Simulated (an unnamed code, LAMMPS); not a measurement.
# How settings change the result for amorphous carbon (174 atoms), part 2 of 2

One fixed geometry of amorphous carbon (174 atoms) is solved on a ladder of settings. A setting counts as converged where the r.m.s. difference of forces stays under 1 % of the r.m.s. force.

unnamed code; Kohn-Sham DFT, PBE, PAW (set soft_2), plane waves.

The cell: 174 C. The quench rate of 120 K/ps far exceeds what a furnace or splat quench reaches. The network of bonds at the start is that of the classical potential that made the cell. Only the Γ point is sampled, in a cell whose shortest periodic width is 12 Å.

So far. Step 11 (Spin polarised): Forces differ from the reference by 89 meV/Å r.m.s., 6.2 % of their size; the energy by -1.9 meV/atom and the pressure by +0.20 GPa. It took 3.1 min and 38 cycles; the reference's time can't be set against it, since the two runs asked for unlike analyses. With spin the free energy lies 1.9 meV/atom lower, so the unpolarised reference isn't the lowest state found.

### 14. What the reference run shows

The comparisons rest on this run, so its electronic structure is set out here.

Neighbours are counted within 1.85 Å (C-C).

Length of the force by element and coordination:

| element | coordination | atoms | mean length of the force (eV/Å) | spread | least | most |
| --- | --- | --- | --- | --- | --- | --- |
| C | all | 174 | 2.25 | 1.01 | 0.455 | 5.43 |
| C | 2 | 3 | 4.19 | 0.845 | 3.04 | 5.04 |
| C | 3 | 156 | 2.24 | 0.974 | 0.455 | 5.43 |
| C | 4 | 15 | 1.87 | 0.896 | 0.521 | 3.47 |

Intrinsic-atomic-orbital charges by element and coordination:

| element | coordination | atoms | mean charge (e) | spread | least | most |
| --- | --- | --- | --- | --- | --- | --- |
| C | all | 174 | 0 | 0.0263 | -0.0922 | 0.0603 |
| C | 2 | 3 | -0.0647 | 0.0295 | -0.0922 | -0.0238 |
| C | 3 | 156 | -5.0e-4 | 0.0251 | -0.0706 | 0.0603 |
| C | 4 | 15 | 0.0186 | 0.0082 | 0.0037 | 0.0345 |

States in the cell by windows of 1 eV, zero at the Fermi level; the larger projections on atomic orbitals stand beside the total:

| from (eV) | to (eV) | total | C p | C s |
| --- | --- | --- | --- | --- |
| -14 | -13 | 26.9 | 12.4 | 14.3 |
| -13 | -12 | 30.9 | 16.3 | 14.3 |
| -12 | -11 | 28.6 | 17.1 | 11.2 |
| -11 | -10 | 30.0 | 20.4 | 9.3 |
| -10 | -9 | 35.6 | 27.2 | 8.1 |
| -9 | -8 | 40.8 | 34.6 | 5.8 |
| -8 | -7 | 54.8 | 49.6 | 4.8 |
| -7 | -6 | 61.4 | 57.3 | 3.7 |
| -6 | -5 | 61.3 | 58.2 | 2.8 |
| -5 | -4 | 35.7 | 34.1 | 1.5 |
| -4 | -3 | 30.7 | 28.9 | 1.7 |
| -3 | -2 | 38.7 | 36.3 | 2.2 |
| -2 | -1 | 40.3 | 37.8 | 2.3 |
| -1 | 0 | 47.1 | 43.8 | 2.8 |
| 0 | 1 | 44.8 | 41.3 | 2.8 |
| 1 | 2 | 37.8 | 34.5 | 2.5 |
| 2 | 3 | 35.9 | 32.8 | 2.2 |
| 3 | 4 | 27.5 | 24.6 | 2.0 |
| 4 | 5 | 18.1 | 15.7 | 1.6 |

Between -20 and -14 eV lie 131 more states.

The levels nearest the highest filled one (over half full), pooled over k-points and spins:

| level less the highest filled one (eV) | occupation |
| --- | --- |
| -0.182 | 2.00 |
| -0.174 | 2.00 |
| -0.124 | 1.99 |
| -0.0514 | 1.89 |
| -0.0089 | 1.50 |
| 0 | 1.36 |
| 0.0281 | 0.817 |
| 0.0575 | 0.351 |
| 0.101 | 0.073 |
| 0.143 | 0.014 |
| 0.213 | 0.001 |
| 0.246 | 0 |

Electrostatic potential energy in the ac plane at fractional y = 0.273, with atoms of C within 0.2 Å of it. With pseudopotentials it is smooth inside the atoms' cores, unlike the true potential.

Ten even steps from '_' (-54 eV) to '@' (11 eV), each cell a mean:
```
@@@@%%%%%%@@@@@@@@##::..++%%@@@@%%**....++%%@@@@@@@@@@@@@@@@@@@@
@@@@%%##**##@@@@@@%%**++##@@@@@@@@%%######**##@@@@@@@@@@@@@@@@@@
@@@@##::__..##%%%%##::__--##%%@@@@@@@@%%**--++%%@@@@@@@@@@@@@@@@
@@@@%%--__::**++++**::__--**++**%%@@@@%%##**##%%@@@@@@@@@@@@@@@@
@@@@@@%%####++..::**######**--++##%%%%##====##%%@@@@%%%%%%@@@@@@
@@@@@@@@@@@@##++**%%@@@@@@%%####++++##==____==####%%**::--##@@@@
@@@@@@@@@@%%####%%@@@@@@@@@@@@%%##**##**----####**##++..::##@@@@
@@%%####%%##====##@@@@@@@@@@%%##**%%@@@@@@@@@@@@%%%%%%##%%%%@@@@
##****##%%%%##****++##%%####**::::**@@@@@@@@@@@@@@@@@@@@@@@@@@%%
++++##%%@@@@%%**..__--##****##++++##@@@@@@@@@@@@@@@@@@@@@@@@@@%%
%%%%@@@@@@@@@@##::..==%%%%%%@@@@%%%%%%%%%%@@@@@@@@@@@@@@@@@@@@@@
@@@@@@@@@@@@%%++++##%%@@@@@@@@@@@@%%##++==##@@@@@@@@@@@@@@@@@@@@
@@@@@@%%%%%%==____++@@@@@@@@@@@@@@@@%%==::++%%@@@@@@@@@@%%##%%@@
%%%%%%%%####**----##@@@@@@@@@@@@@@@@@@%%##**++++%%@@@@%%==__::##
==::==##%%%%@@%%%%@@@@@@@@@@@@@@@@@@@@@@%%==____**%%%%%%==__::**
::__::##@@@@@@@@@@@@@@%%%%%%@@@@@@@@@@@@@@##====##@@@@@@%%######
**++**%%@@@@@@@@@@@@%%##****%%@@@@@@@@@@@@@@%%%%@@@@@@@@@@@@@@%%
++::==##@@@@@@@@@@@@@@%%##%%@@@@@@@@@@@@@@@@@@@@@@@@@@@@@@@@@@%%
::____**@@@@@@@@@@@@@@@@@@@@@@@@@@@@@@@@@@@@@@@@@@@@@@@@@@@@%%%%
**==++%%@@@@@@@@@@@@@@@@@@@@@@@@@@@@@@@@%%%%@@@@@@%%@@@@@@%%%%%%
@@@@@@@@@@@@@@@@@@@@@@@@@@@@@@@@@@@@@@%%++--++##++--**##%%%%@@@@
@@@@@@@@@@@@@@@@@@@@@@@@@@@@@@@@@@@@@@##..__::**--..==****%%@@@@
@@@@@@@@@@@@@@@@@@%%####%%@@%%%%%%%%##**++==**%%##**##%%%%@@@@@@
@@@@@@@@@@@@@@@@@@**..__==%%%%##%%++..__++%%@@@@@@@@@@@@@@@@@@@@
```
Columns run along a (11.5 Å; values clipped at the 3rd and 97th percentile), rows up along c (11.5 Å). Atoms in or near the plane, at fractional coordinates: C at (0.04, 0.35), C at (0.24, 0.46), C at (0.28, 0.58), C at (0.92, 0.41), C at (0.35, 0.87), C at (0.66, 0.10), C at (0.65, 0.76), C at (0.13, 0.87), C at (0.34, 0.99), C at (0.59, 0.99), C at (0.05, 0.22).

Valence density in the ac plane at fractional y = 0.273, with atoms of C within 0.2 Å of it. It is the smooth field of the valence electrons, not physical close to the nuclei.

Ten even steps from '0' (0.0 e/Å³) to '9' (1.9 e/Å³), each cell a mean:
```
00232100148952112578631000000000
00256310137952001135653110000000
00379842248974210012564210000000
00268986679998642112464100011100
00123478764446786334774211233100
00001246521012467668997434676310
01111245310000134445665456786310
23443466420011345311111222333211
58743347753335786410000000011112
57521125998555675421000000000113
22110015996322222333310000000001
00001136962100001258741000000000
00123479851000000147863110012321
32344567631000000013577532247874
77753222210000000001268852247887
89741000001343200000147631112335
58620000013686310000023210000012
69731000002454200000011000000012
89952000000111000001110000000135
56532100000000000012331111111223
11111100000000000013676556643211
00000110000000010014899889974210
00001111124432222347875444432100
00111100148864334689731111110000
```
Columns run along a (11.5 Å), rows up along c (11.5 Å). Atoms in or near the plane, at fractional coordinates: C at (0.04, 0.35), C at (0.24, 0.46), C at (0.28, 0.58), C at (0.92, 0.41), C at (0.35, 0.87), C at (0.66, 0.10), C at (0.65, 0.76), C at (0.13, 0.87), C at (0.34, 0.99), C at (0.59, 0.99), C at (0.05, 0.22).

Intrinsic-atomic-orbital charges run from -0.09 to +0.06 e. Within 0.4 eV of the Fermi level the largest share is C p (94 % of the projected weight).

### 15. Local order

These statistics describe the geometry on which the runs were made.

Density 2.27 g/cm³, 8.775 Å³ an atom.

Pair distribution function in bins of 0.2 Å:

| r (Å) | total |
| --- | --- |
| 1.40 | 2.35 |
| 1.60 | 2.30 |
| 1.80 | 0.04 |
| 2.00 | 0.00 |
| 2.20 | 0.06 |
| 2.40 | 0.86 |
| 2.60 | 2.19 |
| 2.80 | 1.03 |
| 3.00 | 0.74 |
| 3.20 | 0.89 |
| 3.40 | 1.02 |
| 3.60 | 1.19 |
| 3.80 | 1.22 |
| 4.00 | 1.04 |
| 4.20 | 0.83 |
| 4.40 | 0.96 |
| 4.60 | 0.91 |
| 4.80 | 1.06 |
| 5.00 | 1.07 |
| 5.20 | 0.98 |
| 5.40 | 0.92 |
| 5.60 | 1.04 |

Bonds by pair of elements; cutoffs follow the first minimum of g(r), held within bounds set by covalent radii, and pairs that aren't listed don't count as bonded:

| pair A-B | cutoff (Å) | bonds | mean length (Å) | spread (Å) | shortest (Å) | B about A | A about B |
| --- | --- | --- | --- | --- | --- | --- | --- |
| C-C | 1.85 | 267 | 1.52 | 0.062 | 1.4 | 3.07 | 3.07 |

How many atoms have how many bonded neighbours:

| element | mean | 2 | 3 | 4 |
| --- | --- | --- | --- | --- |
| C | 3.07 | 3 | 156 | 15 |

Rings of the network by King's shortest-path rule, up to 12 atoms, one path for each pair of neighbours; H, halogens, alkali and alkaline-earth atoms are left out, and the last column divides by all other atoms, bonded or not:

| ring size (atoms) | rings | per network atom |
| --- | --- | --- |
| 5 | 1 | 0.006 |
| 6 | 15 | 0.086 |
| 7 | 16 | 0.092 |
| 8 | 34 | 0.195 |
| 9 | 28 | 0.161 |
| 10 | 24 | 0.138 |
| 11 | 16 | 0.092 |
| 12 | 5 | 0.029 |

By these cutoffs 90 % of C atoms have 3 bonded neighbours. Read as hybridisation, 9 % of the carbon is sp3 and 90 % sp2. Rings of 8 atoms are the most common (24 % of those counted); sizes run from 5 to 12, where the search stops.

The surroundings of C120, which has 4 bonded neighbours where the commonest count for C is 3, nearest first, numbered as they follow in the input and with coordinates relative to it.

| atom | x | y | z | distance (Å) | bonds | intrinsic-atomic-orbital charge (e) | Fx | Fy | Fz (eV/Å) |
| --- | --- | --- | --- | --- | --- | --- | --- | --- | --- |
| C120 | 0.00 | 0.00 | 0.00 | 0.00 | 4 | 0.01 | 1.65 | 2.65 | 1.12 |
| C48 | 0.07 | -0.21 | -1.47 | 1.48 | 3 | 0.02 | -3.12 | -0.70 | -1.94 |
| C127 | -0.35 | -1.37 | 0.71 | 1.58 | 4 | 0.02 | -0.16 | -1.19 | 1.07 |
| C140 | 1.47 | 0.52 | 0.39 | 1.61 | 3 | -0.03 | -0.14 | -0.49 | 1.15 |
| C10 | -1.12 | 1.14 | 0.23 | 1.61 | 3 | 0.04 | 0.44 | -0.18 | 1.47 |
| C84 | -1.87 | -1.17 | 0.90 | 2.39 | 3 | -0.01 | -0.93 | -0.87 | -0.86 |
| C103 | 1.24 | 0.29 | -2.07 | 2.43 | 3 | 0.00 | -0.54 | 0.53 | -1.28 |
| C91 | 0.07 | -2.43 | -0.34 | 2.45 | 3 | 0.02 | -1.04 | -2.57 | -0.38 |
| C113 | -1.20 | -0.52 | -2.18 | 2.54 | 3 | 0.01 | 2.56 | 0.29 | -1.00 |
| C106 | 1.53 | 1.57 | 1.37 | 2.59 | 3 | 0.02 | 0.04 | -1.39 | 0.72 |

The column of bonds counts only the pairs C-C within 1.85 Å; other neighbours, such as metal atoms beside each other in a compound, aren't counted, and periodic images can show an atom twice.

### 16. What came out

| Item | Value |
| --- | --- |
| free energy per atom | -249.8612 eV/atom |
| pressure | -21.11 GPa |
| r.m.s. force component | 1.42 eV/Å |
| wall time of the 10 DFT runs | 14 min |

Tightening the reference moves its forces by 0.050 % with a cutoff of 600 eV, within the tolerance. No finished run tests a denser k-mesh on its own, so convergence there is open, and in a cell without a clear gap sampling can be the largest error. Of the other numerical variants, support functions low (0.071 %) and cutoff 350 eV (0.68 %) stay within 1 % of the reference; basis.ecutwfc = "14.7 Ry" (24 %) lies over 1 %. Among the changes of functional, dispersion, potentials or spin set against this reference, spin polarised moves the forces most, by 89 meV/Å r.m.s. (6.2 %). At 174 atoms the run with support functions low takes roughly 3.2 times the time of plane waves (whose run also made extra analyses, so the like-for-like ratio is larger), in 16 SCF cycles against 14. Differences between support functions and plane waves include what basis error the plane-wave run still has.

In the run with spin polarised: the cell holds a total moment of 5.90 μB. In the reference run: 6 levels are partly filled, by over 2 % (at Γ alone): no clear gap opens at this level. Levels of broken or missing bonds inside a gap of the host would look the same. With the cutoffs above, 90 % of C atoms have 3 bonded neighbours. Read as hybridisation, 9 % of the carbon is sp3 and 90 % sp2.

What to keep in mind: The force components of 1.4 eV/Å r.m.s. reflect the temperature of the frame as well as the gap between the generating potential and DFT. The stress is far from hydrostatic: its diagonal is -23.1, -18.7, -21.5 GPa, compression counted positive. The pressure of -21 GPa is that of one thermal frame, in which the classical model's bond lengths enter as well as the volume, without the kinetic term.

Measured cost of this study's runs, whether or not they are used above (C, 174 atoms), on shared hosts:

| program | run | level | k-mesh | cutoff | hardware | wall time |
| --- | --- | --- | --- | --- | --- | --- |
| unnamed code | SCF and DOS | PBE | 1×1×1 | 420 eV | 4 threads of Arm Neoverse V1 | 52 s |
| unnamed code | SCF and DOS | LDA | 1×1×1 | 420 eV | 4 threads of Arm Neoverse V1 | 47 s |
| unnamed code | SCF and DOS | PBE+D3(BJ) | 1×1×1 | 420 eV | 4 threads of Arm Neoverse V1 | 48 s |
| unnamed code | SCF and DOS | PBE, low-accuracy support functions | 1×1×1 | 420 eV | 4 threads of Arm Neoverse V1 | 2.8 min |
| unnamed code | SCF and DOS | RPBE | 1×1×1 | 420 eV | 4 threads of Arm Neoverse V1 | 48 s |
| unnamed code | SCF and DOS | PBE | 1×1×1 | 820 eV | 4 threads of Arm Neoverse V1 | 2 min |
| unnamed code | SCF and DOS | PBE | 1×1×1 | 600 eV | 4 threads of Arm Neoverse V1 | 81 s |
| unnamed code | SCF and DOS | PBE | 1×1×1 | 350 eV | 4 threads of Arm Neoverse V1 | 42 s |
| unnamed code | SCF and DOS | PBE, spin-polarised | 1×1×1 | 420 eV | 4 threads of Arm Neoverse V1 | 3.1 min |
| unnamed code | SCF and DOS (altered settings) | PBE | 1×1×1 | 200 eV | 4 threads of Arm Neoverse V1 | 25 s |

[Logs are printed without paths, hosts, clocks, repeated set-up lines and the standing remarks that a program may print on its own settings, such as how far it seeks lower states.]

[Hosts, paths, dates, database ids (printed as entryN), source tags and the programs' standing remarks are cut or masked in the printed files.]
